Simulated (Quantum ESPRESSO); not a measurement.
**MgS (Niningerite): modes at Γ and the response to a field**

Aim: the zone-centre modes of MgS (Niningerite).

Method: DFT LDA, scalar-relativistic, plane waves, PseudoDojo norm-conserving pseudopotentials, in Quantum ESPRESSO 7.5.

**1. Starting point**

The structure is cubic, space group Fm-3m (No. 225). The conventional cell has a = 5.203 Å, b = 5.203 Å, c = 5.203 Å, α = 90.00°, β = 90.00°, γ = 90.00°. Nearest to Mg lie 6 S at 2.60 Å. Nearest to S lie 6 Mg at 2.60 Å. Farther neighbours and most contacts between anions are not listed.

**2. A first look**

A cheap run with smearing and empty bands tells whether the crystal has a gap, which decides between fixed occupations and smearing later on.

Contents of probe.in:

```
&CONTROL
  calculation = 'scf'
  prefix      = 'x'
  outdir      = './tmp'
  pseudo_dir  = './pseudo'
  tprnfor     = .true.
  tstress     = .true.
  verbosity   = 'high'
/
&SYSTEM
  ibrav       = 2
  celldm(1)   = 9.83281194
  nat         = 2
  ntyp        = 2
  ecutwfc     = 92.0
  occupations = 'smearing'
  smearing    = 'gaussian'
  degauss     = 0.01
/
&ELECTRONS
  conv_thr         = 1.0d-07
  mixing_beta      = 0.7
  electron_maxstep = 100
/
ATOMIC_SPECIES
 Mg     24.3050  Mg.upf
 S      32.0600  S.upf
ATOMIC_POSITIONS crystal
 Mg     0.000000000   0.000000000   0.000000000
 S      0.500000000   0.500000000   0.500000000
K_POINTS automatic
 6 6 6 0 0 0
```

Started as:

```console
$ OMP_NUM_THREADS=1 mpirun -n 4 pw.x -nk 4 -in probe.in > probe.out
```

The log of the run:

```text
[banners, grids, parts of the stress and lines that vanish by symmetry left out]
Program PWSCF v.7.5
     bravais-lattice index     =            2
     lattice parameter (alat)  =       9.8328  a.u.
[...]
kinetic-energy cutoff     =      92.0000  Ry
     charge density cutoff     =     368.0000  Ry
     scf convergence threshold =      1.0E-07
[...]
Exchange-correlation= SLA  PW   NOGX NOGC
                           (   1   4   0   0   0   0   0)
[...]
48 Sym. Ops., with inversion, found
[...]
(     0          1          0      )
                  (     0          0          1      )
[...]
(  0.0000000  1.0000000  0.0000000 )
                  (  0.0000000  0.0000000  1.0000000 )
[...]
(     1          0         -1      )
                  (     0          0         -1      )
[...]
(  0.0000000 -1.0000000  0.0000000 )
[...]
(     0          1         -1      )
                  (     0          1          0      )
[...]
( -1.0000000  0.0000000  0.0000000 )
                  (  0.0000000  1.0000000  0.0000000 )
[...]
number of k points=    16  Gaussian smearing, width (Ry)=  0.0100
[...]
End of self-consistent calculation
[...]
the Fermi energy is     7.9958 ev
!    total energy              =    -140.89757719 Ry
[...]
convergence has been achieved in   6 iterations
[...]
atom    1 type  1   force =     0.00000000    0.00000000    0.00000000
     atom    2 type  2   force =     0.00000000    0.00000000   -0.00000000
[...]
Total force =     0.000000     Total SCF correction =     0.000000
[...]
total   stress  (Ry/bohr**3)                   (kbar)     P=      -31.38
[...]
XML data file, charge density, pseudopotentials, collected wavefunctions

   JOB DONE.
```

The job ended after 8 s (4 MPI ranks of Arm Neoverse N1, shared host; 30 s of CPU time).

This step gave:

| Property | Result |
| --- | --- |
| volume per atom | 17.61 Å³ |
| pressure | -3.138 GPa |
| gap on the k-mesh | 2.559 eV |

A gap of 2.6 eV opens on this mesh, so the crystal is taken as an insulator; the start stands at -3.1 GPa.

**3. Relaxing the cell and atoms**

The relaxation runs at a cutoff a fifth above that of the response, since stress converges more slowly with the basis than frequencies do. Forces and stress are brought to rest with tight thresholds.

Contents of relax.in:

```
&CONTROL
  calculation   = 'vc-relax'
  prefix        = 'x'
  outdir        = './tmp'
  pseudo_dir    = './pseudo'
  tprnfor       = .true.
  tstress       = .true.
  forc_conv_thr = 2.0d-05
  etot_conv_thr = 1.0d-07
  nstep         = 40
/
&SYSTEM
  ibrav       = 2
  celldm(1)   = 9.83281194
  nat         = 2
  ntyp        = 2
  ecutwfc     = 110
  occupations = 'fixed'
  nbnd        = 10
/
&ELECTRONS
  conv_thr         = 1.0d-11
  mixing_beta      = 0.7
  electron_maxstep = 100
/
&IONS
/
&CELL
  press_conv_thr = 0.2
/
ATOMIC_SPECIES
 Mg     24.3050  Mg.upf
 S      32.0600  S.upf
ATOMIC_POSITIONS crystal
 Mg     0.000000000   0.000000000   0.000000000
 S      0.500000000   0.500000000   0.500000000
K_POINTS automatic
 8 8 8 0 0 0
```

Started as:

```console
$ OMP_NUM_THREADS=1 mpirun -n 4 pw.x -nk 4 -in relax.in > relax.out
```

The log of the run:

```text
[banners, grids, parts of the stress and lines that vanish by symmetry left out]
[banner, memory and clock lines left out]
Program PWSCF v.7.5

[...]
kinetic-energy cutoff     =     110.0000  Ry
     charge density cutoff     =     440.0000  Ry
     scf convergence threshold =      1.0E-11
[...]
energy convergence thresh.=      1.0E-07
     force convergence thresh. =      2.0E-05
     press convergence thresh. =      2.0E-01
     Exchange-correlation= SLA  PW   NOGX NOGC
                           (   1   4   0   0   0   0   0)
[...]
48 Sym. Ops., with inversion, found
[...]
number of k points=    29
[...]
End of self-consistent calculation
[...]
highest occupied, lowest unoccupied level (ev):     6.1685    8.7304
!    total energy              =    -140.89782270 Ry
[...]
convergence has been achieved in  10 iterations
[...]
atom    1 type  1   force =     0.00000000    0.00000000    0.00000000
     atom    2 type  2   force =     0.00000000    0.00000000    0.00000000
     Total force =     0.000000     Total SCF correction =     0.000000
[...]
total   stress  (Ry/bohr**3)                   (kbar)     P=      -31.67
[...]
number of bfgs steps    =   0
[...]
CELL_PARAMETERS (alat=  9.83281194)
[...]
ATOMIC_POSITIONS (crystal)
Mg               0.0000000000        0.0000000000        0.0000000000
S                0.5000000000        0.5000000000        0.5000000000
[...]
New effective cutoffs (rho, wfc):  444.12  111.19
[...]
End of self-consistent calculation
[...]
highest occupied, lowest unoccupied level (ev):     6.3567    8.9524
!    total energy              =    -140.89849471 Ry
[...]
convergence has been achieved in   6 iterations
[...]
atom    1 type  1   force =     0.00000000    0.00000000    0.00000000
     atom    2 type  2   force =    -0.00000000   -0.00000000   -0.00000000
     Total force =     0.000000     Total SCF correction =     0.000000
[...]
total   stress  (Ry/bohr**3)                   (kbar)     P=      -19.98
[...]
number of bfgs steps    =   1
[...]
CELL_PARAMETERS (alat=  9.83281194)
[...]
ATOMIC_POSITIONS (crystal)
Mg              -0.0000000000        0.0000000000        0.0000000000
S                0.5000000000        0.5000000000        0.5000000000
[...]
New effective cutoffs (rho, wfc):  451.42  113.01
[...]
End of self-consistent calculation
[...]
highest occupied, lowest unoccupied level (ev):     6.6474    9.2934
!    total energy              =    -140.89890013 Ry
[...]
convergence has been achieved in   8 iterations
[...]
atom    1 type  1   force =     0.00000000    0.00000000    0.00000000
     atom    2 type  2   force =     0.00000000    0.00000000   -0.00000000
     Total force =     0.000000     Total SCF correction =     0.000000
[...]
total   stress  (Ry/bohr**3)                   (kbar)     P=       -0.74
[...]
number of bfgs steps    =   2
[...]
CELL_PARAMETERS (alat=  9.83281194)
[...]
ATOMIC_POSITIONS (crystal)
[...]
New effective cutoffs (rho, wfc):  451.70  113.08
[...]
End of self-consistent calculation
[...]
highest occupied, lowest unoccupied level (ev):     6.6586    9.3065
!    total energy              =    -140.89890064 Ry
[...]
convergence has been achieved in   6 iterations
[...]
atom    1 type  1   force =    -0.00000000   -0.00000000   -0.00000000
     atom    2 type  2   force =     0.00000000    0.00000000    0.00000000
     Total force =     0.000000     Total SCF correction =     0.000000
[...]
total   stress  (Ry/bohr**3)                   (kbar)     P=        0.03
[...]
number of bfgs steps    =   3
[...]
small trust_radius: resetting bfgs history
[...]
CELL_PARAMETERS (alat=  9.83281194)
[...]
ATOMIC_POSITIONS (crystal)
[...]
New effective cutoffs (rho, wfc):  451.70  113.08
[...]
End of self-consistent calculation
[...]
highest occupied, lowest unoccupied level (ev):     6.6584    9.3063
!    total energy              =    -140.89890064 Ry
[...]
convergence has been achieved in   3 iterations
[...]
atom    1 type  1   force =    -0.00000000   -0.00000000    0.00000000
     atom    2 type  2   force =    -0.00000000   -0.00000000    0.00000000
     Total force =     0.000000     Total SCF correction =     0.000000
[...]
total   stress  (Ry/bohr**3)                   (kbar)     P=        0.02
[...]
bfgs converged in   5 scf cycles and   4 bfgs steps
[...]
End of BFGS Geometry Optimization
     Final enthalpy           =    -140.8989006431 Ry
     File ./tmp/x.bfgs deleted, as requested
[...]
CELL_PARAMETERS (alat=  9.83281194)
[...]
ATOMIC_POSITIONS (crystal)
Mg              -0.0000000000       -0.0000000000        0.0000000000
S                0.5000000000        0.5000000000        0.5000000000
[...]
Final scf calculation at the relaxed structure.
[...]
kinetic-energy cutoff     =     110.0000  Ry
     charge density cutoff     =     440.0000  Ry
     scf convergence threshold =      1.0E-13
[...]
press convergence thresh. =      2.0E-01
     Exchange-correlation= SLA  PW   NOGX NOGC
                           (   1   4   0   0   0   0   0)
[...]
48 Sym. Ops., with inversion, found
[...]
number of k points=    29
[...]
c_bands:  1 eigenvalues not converged
     c_bands:  1 eigenvalues not converged
     c_bands:  1 eigenvalues not converged
[...]
End of self-consistent calculation
[...]
highest occupied, lowest unoccupied level (ev):     6.6585    9.3063
!    total energy              =    -140.89889877 Ry
[...]
convergence has been achieved in  12 iterations
[...]
atom    1 type  1   force =    -0.00000000   -0.00000000    0.00000000
     atom    2 type  2   force =     0.00000000    0.00000000    0.00000000
     Total force =     0.000000     Total SCF correction =     0.000000
[...]
total   stress  (Ry/bohr**3)                   (kbar)     P=        0.03
[...]
XML data file, charge density, pseudopotentials, collected wavefunctions
```

It took 71 s on 4 MPI ranks.

Relaxation path:

```csv
step,energy less that of the first step (eV),largest force (eV/Å),pressure (GPa),volume (Å³)
1,0.0000,0.0000,-3.17,35.22
2,-0.0091,0.0000,-2.00,34.65
3,-0.0147,0.0000,-0.07,33.82
4,-0.0147,0.0000,0.00,33.79
5,-0.0147,0.0000,0.00,33.79
6,-0.0146,0.0000,0.00,33.79
```

```csv
"conventional cell, symmetrised",before,after,change
a (Å),5.203,5.132,-1.4 %
b (Å),5.203,5.132,-1.4 %
c (Å),5.203,5.132,-1.4 %
volume (Å³/atom),17.61,16.89,-4.1 %
```

Final coordinates:

```xyz
2
Lattice="-2.5659 0.0000 2.5659 0.0000 2.5659 2.5659 -2.5659 2.5659 0.0000" Properties=species:S:1:pos:R:3 pbc="T T T"
Mg    0.0000    0.0000    0.0000
S    -2.5659    2.5659    2.5659
```

The last row of the table of steps is pw.x's closing run on a basis chosen anew for the final cell, so its energy can jump.

This step gave:

- volume per atom: 16.89 Å³
- pressure: 0.003000 GPa
- gap on the k-mesh: 2.648 eV

The volume changes by -4.1 % from the cell with which this run began.

**4. Ground state**

The response is built on this ground state, so it is converged far tighter than an energy would need. With a gap, occupations are fixed, which also allows the response to an electric field.

Contents of scf.in:

```
&CONTROL
  calculation = 'scf'
  prefix      = 'x'
  outdir      = './tmp'
  pseudo_dir  = './pseudo'
  tprnfor     = .true.
  tstress     = .true.
/
&SYSTEM
  ibrav       = 2
  celldm(1)   = 9.69756
  nat         = 2
  ntyp        = 2
  ecutwfc     = 92.0
  occupations = 'fixed'
  nbnd        = 10
/
&ELECTRONS
  conv_thr         = 1.0d-12
  mixing_beta      = 0.7
  electron_maxstep = 100
/
ATOMIC_SPECIES
 Mg     24.3050  Mg.upf
 S      32.0600  S.upf
ATOMIC_POSITIONS crystal
 Mg     0.000000000   0.000000000   0.000000000
 S      0.500000000   0.500000000   0.500000000
K_POINTS automatic
 8 8 8 0 0 0
```

Started as:

```console
$ OMP_NUM_THREADS=1 mpirun -n 4 pw.x -nk 4 -in scf.in > scf.out
```

The log of the run:

```text
[banners, grids, parts of the stress and lines that vanish by symmetry left out]
[banner, memory and clock lines left out]
Program PWSCF v.7.5

[...]
kinetic-energy cutoff     =      92.0000  Ry
     charge density cutoff     =     368.0000  Ry
     scf convergence threshold =      1.0E-12
[...]
Exchange-correlation= SLA  PW   NOGX NOGC
                           (   1   4   0   0   0   0   0)
[...]
48 Sym. Ops., with inversion, found
[...]
number of k points=    29
[...]
End of self-consistent calculation
[...]
highest occupied, lowest unoccupied level (ev):     6.6585    9.3064
!    total energy              =    -140.89887738 Ry
[...]
convergence has been achieved in  11 iterations
[...]
atom    1 type  1   force =    -0.00000000   -0.00000000    0.00000000
     atom    2 type  2   force =     0.00000000   -0.00000000    0.00000000
     Total force =     0.000000     Total SCF correction =     0.000000
[...]
total   stress  (Ry/bohr**3)                   (kbar)     P=       -0.03
[...]
XML data file, charge density, pseudopotentials, collected wavefunctions
```

Run time: 17 s. Hardware: 4 MPI ranks.

Numbers from this step:

```yaml
pressure: -0.003000 GPa
```

The cell stands at -0.0030 GPa, close enough for phonons.

[end of part 1 of 4]

[Host names and launcher messages were left out of these logs when they were recorded.]

[Logs are printed without paths, hosts, clocks, repeated set-up lines and the standing remarks that a program may print on its own settings, such as how far it seeks lower states.]

[Hosts, paths, dates, database ids (printed as entryN), source tags and the programs' standing remarks are cut or masked in the printed files.]
